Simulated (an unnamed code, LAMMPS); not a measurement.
# A ladder of settings on liquid 52SiO2-48Li2O (mol %) at 2550 K (69 atoms), part 2 of 2

One fixed geometry of liquid 52SiO2-48Li2O (mol %) at 2550 K (69 atoms) is solved on a ladder of settings. A setting counts as converged where the r.m.s. difference of forces stays under 1 % of the r.m.s. force.

unnamed code; Kohn-Sham DFT, PBE, PAW (set soft_2), plane waves.

The cell: 12 Si, 22 Li and 35 O. The network of bonds at the start is that of the classical potential that made the cell. The Brillouin zone is sampled at Γ only, in a cell whose shortest periodic width is 9 Å.

So far. Step 8 (Functional r2SCAN (500 eV)): Forces differ from the reference by 179 meV/Å r.m.s., 5.5 % of their size; the pressure by -4.0 GPa and the gap by +0.38 eV. It took 40 s and 10 cycles; the reference's time can't be set against it, since the two runs asked for unlike analyses. Step 9 (Cutoff 200 eV): Forces differ from the reference by 466 meV/Å r.m.s., 14 % of their size, far over a tolerance of 1 %; the energy by +3418 meV/atom, the pressure by -0.12 GPa and the gap by -0.18 eV.

### Step 11. What the reference run shows

With the settings judged, the reference run is read for its physics.

Length of the force by element:

| element | coordination | atoms | mean length of the force (eV/Å) | spread | least | most |
| --- | --- | --- | --- | --- | --- | --- |
| Li | all | 22 | 1.70 | 1.01 | 0.150 | 4.41 |
| O | all | 35 | 4.67 | 3.38 | 1.06 | 15.6 |
| Si | all | 12 | 7.48 | 4.56 | 2.22 | 16.8 |

Intrinsic-atomic-orbital charges by element:

| element | coordination | atoms | mean charge (e) | spread | least | most |
| --- | --- | --- | --- | --- | --- | --- |
| Li | all | 22 | 0.777 | 0.017 | 0.747 | 0.812 |
| O | all | 35 | -1.04 | 0.0981 | -1.19 | -0.880 |
| Si | all | 12 | 1.60 | 0.0568 | 1.49 | 1.67 |

Density of states as counts of states in windows of 1 eV (from the Fermi level), total and the larger projections:

| from (eV) | to (eV) | total | O p | Si p | Li s |
| --- | --- | --- | --- | --- | --- |
| -10 | -9 | 6.0 | 4.4 | 0.9 | 0.0 |
| -9 | -8 | 9.8 | 7.4 | 1.3 | 0.1 |
| -8 | -7 | 16.5 | 12.9 | 1.7 | 0.4 |
| -7 | -6 | 22.8 | 18.8 | 1.8 | 0.6 |
| -6 | -5 | 34.5 | 29.6 | 2.1 | 0.8 |
| -5 | -4 | 32.5 | 29.0 | 1.2 | 0.8 |
| -4 | -3 | 31.9 | 29.4 | 0.8 | 0.6 |
| -3 | -2 | 27.8 | 26.2 | 0.5 | 0.3 |
| -2 | -1 | 15.3 | 14.5 | 0.2 | 0.1 |
| -1 | 0 | 3.1 | 2.9 | 0.0 | 0.0 |
| 0 | 1 | 1.8 | 0.2 | 0.1 | 1.0 |
| 1 | 2 | 2.2 | 0.2 | 0.1 | 1.3 |
| 2 | 3 | 6.2 | 0.8 | 1.0 | 1.9 |
| 3 | 4 | 10.9 | 1.4 | 1.8 | 3.4 |
| 4 | 5 | 12.6 | 1.5 | 2.7 | 2.9 |

Between -26 and -10 eV lie 80 more states.

The stored curve holds about 280 of the 324 electrons; the rest, give or take the few that broadening carries across the Fermi level, lie in deeper levels below its range.

The levels nearest the highest filled one (over half full), pooled over k-points and spins:

| level less the highest filled one (eV) | occupation |
| --- | --- |
| -0.806 | 2 |
| -0.712 | 2 |
| -0.512 | 2 |
| -0.300 | 2 |
| -0.181 | 2 |
| 0 | 2 |
| 1.70 | 0 |
| 2.56 | 0 |
| 3.41 | 0 |
| 3.48 | 0 |
| 3.76 | 0 |
| 3.86 | 0 |

Electrostatic potential energy in the ac plane at fractional y = 0.566, with atoms of Si and Li and O within 0.2 Å of it. With pseudopotentials it is smooth inside the atoms' cores, unlike the true potential.

Ten even steps from '_' (-39 eV) to '@' (10 eV), each cell a mean:
```
%%@@##====%%@@@@@@@@@@##..__::----**%%@@@@@@%%####
##@@@@@@@@@@@@%%%%@@@@@@##++::____--##@@@@%%**--==
**%%@@@@@@%%##++**%%@@@@%%##::____--##@@@@%%++..::
##%%@@@@@@%%**====##%%@@%%##++----**%%@@@@%%**====
%%@@@@@@@@%%##++**%%@@@@@@%%######%%%%@@@@@@%%####
%%%%@@@@@@@@%%%%%%@@@@@@@@%%%%%%%%@@@@@@@@@@@@@@@@
++==##@@@@@@@@@@@@@@@@@@@@@@%%%%@@@@@@%%%%@@@@@@%%
::..++@@@@@@@@@@@@@@@@@@@@@@@@@@@@%%%%****%%@@@@%%
++==##@@@@@@@@@@@@@@@@**==**@@@@@@%%++::::++%%@@%%
%%%%%%@@@@@@@@@@@@@@##..__..##@@@@%%++::::++%%@@@@
@@%%%%%%%%@@@@@@@@%%##..__..##@@@@%%##++++##%%@@@@
%%##****##@@@@@@@@@@%%**--**@@@@@@@@%%%%%%%%@@@@@@
%%##++++##%%@@@@@@@@@@@@@@@@@@@@@@@@@@@@@@@@@@@@%%
%%%%##**%%@@@@@@@@@@@@@@@@@@@@@@@@@@%%%%@@@@@@@@%%
@@%%%%%%@@@@@@@@@@@@%%##**%%@@@@@@**::::**%%%%%%@@
@@@@@@@@@@@@@@@@@@@@**----**%%@@%%--____--%%%%%%@@
@@@@@@@@@@@@@@@@@@%%**::::++%%@@@@++....++%%%%%%@@
**##%%######%%@@@@@@##++++##%%@@@@@@####%%%%%%%%%%
++++**--..--**%%@@@@%%%%%%%%@@@@@@@@@@@@@@@@@@@@%%
####==______==%%@@@@@@@@@@@@@@@@@@@@@@@@@@@@@@@@@@
@@%%==______==%%@@@@@@@@@@@@@@@@@@@@@@@@@@@@@@@@@@
@@%%**--..--##%%@@@@@@@@%%##@@@@@@@@@@@@@@@@@@@@@@
@@@@##====##%%@@@@@@@@##::..++@@@@@@@@@@@@@@@@@@@@
@@@@**..::##@@@@@@@@@@++____::##%%%%@@@@@@@@@@@@@@
```
Columns run along a (9.1 Å; values clipped at the 3rd and 97th percentile), rows up along c (9.1 Å). Atoms in or near the plane, at fractional coordinates: Si at (0.17, 0.16), Li at (0.94, 0.89), Li at (0.79, 0.61), Li at (0.47, 0.31), O at (0.49, 0.57), O at (0.52, 0.01), O at (0.75, 0.34).

Valence density in the ac plane at fractional y = 0.566, with atoms of Si and Li and O within 0.2 Å of it. It is the smooth field of the valence electrons, not physical close to the nuclei.

Values in e/Å³, 13 rows by 16 columns, each cell a mean:
```
0.2 0.6 1.4 0.6 0.1 0.0 0.2 1.2 3.1 1.4 0.3 0.4 0.3 0.1 0.4 1.0
0.2 0.1 0.1 0.1 0.7 0.5 0.1 0.1 0.3 0.3 0.3 0.5 0.4 0.1 1.7 4.6
0.2 0.2 0.1 0.1 0.5 0.4 0.0 0.0 0.1 0.2 0.3 0.6 0.5 0.2 0.1 0.2
2.0 1.4 0.2 0.1 0.1 0.1 0.1 0.1 0.1 0.1 0.1 0.2 0.2 0.1 0.1 0.5
2.2 1.5 0.2 0.1 0.1 0.1 0.3 1.5 1.6 0.3 0.1 0.2 3.3 1.6 0.1 0.5
0.3 0.2 0.1 0.1 0.1 0.2 0.8 4.7 4.9 0.7 0.1 0.1 2.3 1.1 0.0 0.1
0.0 0.3 0.4 0.3 0.3 0.2 0.3 1.1 1.1 0.2 0.1 0.1 0.1 0.1 0.0 0.0
0.0 0.1 0.1 0.2 0.3 0.1 0.1 0.2 0.1 0.1 0.2 1.1 1.5 0.4 0.1 0.0
0.2 0.1 0.1 0.2 0.2 0.1 0.3 3.7 1.2 0.1 0.5 4.0 5.1 1.1 0.2 0.1
1.2 0.6 0.3 0.7 0.8 0.3 0.1 1.2 0.4 0.0 0.2 0.9 1.2 0.4 0.2 0.6
1.1 0.7 0.2 0.5 0.6 0.2 0.1 0.1 0.1 0.0 0.0 0.1 0.1 0.1 0.1 0.5
0.2 0.5 0.7 0.5 0.2 0.1 0.1 0.4 0.8 0.3 0.1 0.1 0.1 0.1 0.0 0.1
0.2 1.1 2.8 1.2 0.2 0.1 0.2 2.4 5.8 2.0 0.3 0.4 0.5 0.2 0.0 0.0
```
Columns run along a (9.1 Å), rows up along c (9.1 Å). Atoms in or near the plane, at fractional coordinates: Si at (0.17, 0.16), Li at (0.94, 0.89), Li at (0.79, 0.61), Li at (0.47, 0.31), O at (0.49, 0.57), O at (0.52, 0.01), O at (0.75, 0.34).

Mean intrinsic-atomic-orbital charges: Li +0.78, O -1.04, Si +1.60 e. The largest share in the top eV of filled states is O p (97 % of the projected weight), and in the lowest eV of empty states Li s (67 % of the projected weight).

### Step 12. Local order

Bonds and neighbours are counted at the geometry of the runs.

Density 2.33 g/cm³, 10.84 Å³ an atom.

g(r), total and by pair (bins of 0.2 Å):

| r (Å) | total | O-O | O-Li | O-Si | Li-Li | Li-Si | Si-Si |
| --- | --- | --- | --- | --- | --- | --- | --- |
| 1.30 | 0.07 | 0.00 | 0.00 | 0.38 | 0.00 | 0.00 | 0.00 |
| 1.50 | 1.20 | 0.00 | 0.00 | 6.80 | 0.00 | 0.00 | 0.00 |
| 1.70 | 1.17 | 0.00 | 0.37 | 5.44 | 0.85 | 0.00 | 0.00 |
| 1.90 | 0.86 | 0.00 | 2.25 | 0.57 | 0.33 | 0.00 | 0.00 |
| 2.10 | 0.72 | 0.00 | 1.96 | 0.00 | 0.57 | 0.24 | 0.00 |
| 2.30 | 0.71 | 0.35 | 1.40 | 0.00 | 0.91 | 0.64 | 0.00 |
| 2.50 | 1.47 | 2.65 | 1.58 | 0.00 | 1.58 | 1.08 | 0.00 |
| 2.70 | 0.97 | 2.21 | 0.73 | 0.09 | 0.84 | 0.47 | 0.54 |
| 2.90 | 0.96 | 1.16 | 0.64 | 0.33 | 1.32 | 2.16 | 0.97 |
| 3.10 | 1.08 | 1.00 | 0.65 | 0.59 | 1.29 | 2.46 | 3.36 |
| 3.30 | 0.92 | 1.06 | 0.56 | 0.83 | 1.03 | 1.76 | 0.76 |
| 3.50 | 0.98 | 1.04 | 0.90 | 1.04 | 0.89 | 1.29 | 0.00 |
| 3.70 | 1.03 | 0.90 | 1.23 | 1.19 | 1.08 | 0.66 | 0.29 |
| 3.90 | 0.95 | 0.44 | 1.04 | 1.54 | 1.07 | 0.89 | 0.54 |
| 4.10 | 1.10 | 0.78 | 1.03 | 1.56 | 0.97 | 1.34 | 1.46 |
| 4.30 | 0.96 | 0.78 | 1.24 | 1.30 | 0.46 | 0.43 | 1.12 |

Local excerpt of 13 atoms (numbers count through the whole input) about O67, whose charge lies farthest from its element's mean; x, y, z are measured from there.

| atom | x | y | z | distance (Å) | intrinsic-atomic-orbital charge (e) | Fx | Fy | Fz (eV/Å) |
| --- | --- | --- | --- | --- | --- | --- | --- | --- |
| O67 | 0.00 | 0.00 | 0.00 | 0.00 | -0.88 | 1.59 | 5.52 | -1.79 |
| Si7 | -0.19 | -1.40 | 0.42 | 1.47 | 1.59 | 4.04 | -1.41 | 6.96 |
| Si5 | 1.12 | 1.32 | -0.31 | 1.76 | 1.57 | -0.37 | -2.02 | -3.11 |
| O53 | 1.12 | 1.84 | 1.16 | 2.45 | -1.12 | 1.78 | -0.07 | 3.58 |
| Li23 | 0.37 | 0.14 | 2.48 | 2.52 | 0.77 | 0.17 | 0.89 | 0.55 |
| Li27 | -2.51 | 0.28 | -0.21 | 2.54 | 0.79 | -0.53 | 0.05 | 0.80 |
| O64 | -1.39 | -2.12 | -0.09 | 2.54 | -1.08 | -4.05 | -3.56 | -4.11 |
| O40 | 1.34 | -2.20 | 0.20 | 2.58 | -0.95 | -2.31 | -0.81 | -2.09 |
| Li29 | -0.65 | 2.51 | 0.63 | 2.67 | 0.78 | -1.29 | -0.40 | -0.23 |
| O41 | -0.14 | -1.58 | 2.17 | 2.69 | -0.93 | 0.88 | 1.20 | -4.24 |
| O57 | 0.52 | 2.29 | -1.33 | 2.70 | -1.05 | -0.86 | 2.39 | -2.27 |
| O42 | 2.46 | 0.72 | -1.03 | 2.76 | -0.88 | -2.56 | 0.44 | 2.90 |
| O60 | -1.95 | 1.96 | -0.65 | 2.84 | -1.10 | 1.46 | -0.55 | 2.26 |

### Step 13. Summary of results

| Property | Result |
| --- | --- |
| free energy per atom | -464.3597 eV/atom |
| pressure | 12.5 GPa |
| r.m.s. force component | 3.236 eV/Å |
| gap (highest filled to lowest empty level) | 1.698 eV |
| wall time of the 6 DFT runs | 6.4 min |

What this shows: No finished run tests a higher cutoff or a denser k-mesh on its own, so convergence there is open. Of the numerical variants, support functions low (0.025 %) stays within 1 % of the reference; cutoff 200 eV (14 %) lies over 1 %. Among the changes of functional, dispersion, potentials or spin set against this reference that can be judged, functional HSE06 moves the forces most, by 217 meV/Å r.m.s. (6.7 %). Left aside here: spin polarised (0.008 meV/Å). At 69 atoms the run with support functions low takes roughly 12 times the time of plane waves (whose run also made extra analyses, so the like-for-like ratio is larger), in 13 SCF cycles against 11. Differences between support functions and plane waves include what basis error the plane-wave run still has. The gap changes by +1.44 eV with HSE06.

The highest filled and lowest empty levels differ by 1.70 eV (at Γ alone); a semilocal functional tends to put such gaps too low. In a disordered cell it changes from sample to sample and from frame to frame.

**Limits.** The force components of 3.2 eV/Å r.m.s. reflect the temperature of the frame as well as the gap between the generating potential and DFT. The stress is far from hydrostatic: its diagonal is 10.0, 13.6, 13.9 GPa, compression counted positive. The pressure of 12 GPa is that of one thermal frame, in which the classical model's bond lengths enter as well as the volume, without the kinetic term.

Measured cost of this study's runs, whether or not they are used above (Li22Si12O35, 69 atoms), on shared hosts:

| program | run | level | k-mesh | cutoff | hardware | wall time |
| --- | --- | --- | --- | --- | --- | --- |
| unnamed code | SCF and DOS | PBE | 1×1×1 | 420 eV | 4 threads of Arm Neoverse N1 | 14 s |
| unnamed code | SCF and DOS (ended with an error) | PBE, high-accuracy support functions | 1×1×1 | – | 4 threads of Arm Neoverse N1 | 10 s |
| unnamed code | SCF and DOS | PBE, low-accuracy support functions | 1×1×1 | 420 eV | 4 threads of Arm Neoverse N1 | 2.7 min |
| unnamed code | SCF and DOS | HSE06 | 1×1×1 | 420 eV | 4 threads of Arm Neoverse N1 | 2.4 min |
| unnamed code | SCF and DOS | PBE, spin-polarised | 1×1×1 | 420 eV | 4 threads of Arm Neoverse N1 | 18 s |
| unnamed code | SCF and DOS | r2SCAN | 1×1×1 | 500 eV | 4 threads of Arm Neoverse N1 | 40 s |
| unnamed code | SCF and DOS (altered settings) | PBE | 1×1×1 | 200 eV | 4 threads of Arm Neoverse N1 | 5.8 s |

[Logs are printed without paths, hosts, clocks, repeated set-up lines and the standing remarks that a program may print on its own settings, such as how far it seeks lower states.]

[Hosts, paths, dates, database ids (printed as entryN), source tags and the programs' standing remarks are cut or masked in the printed files.]
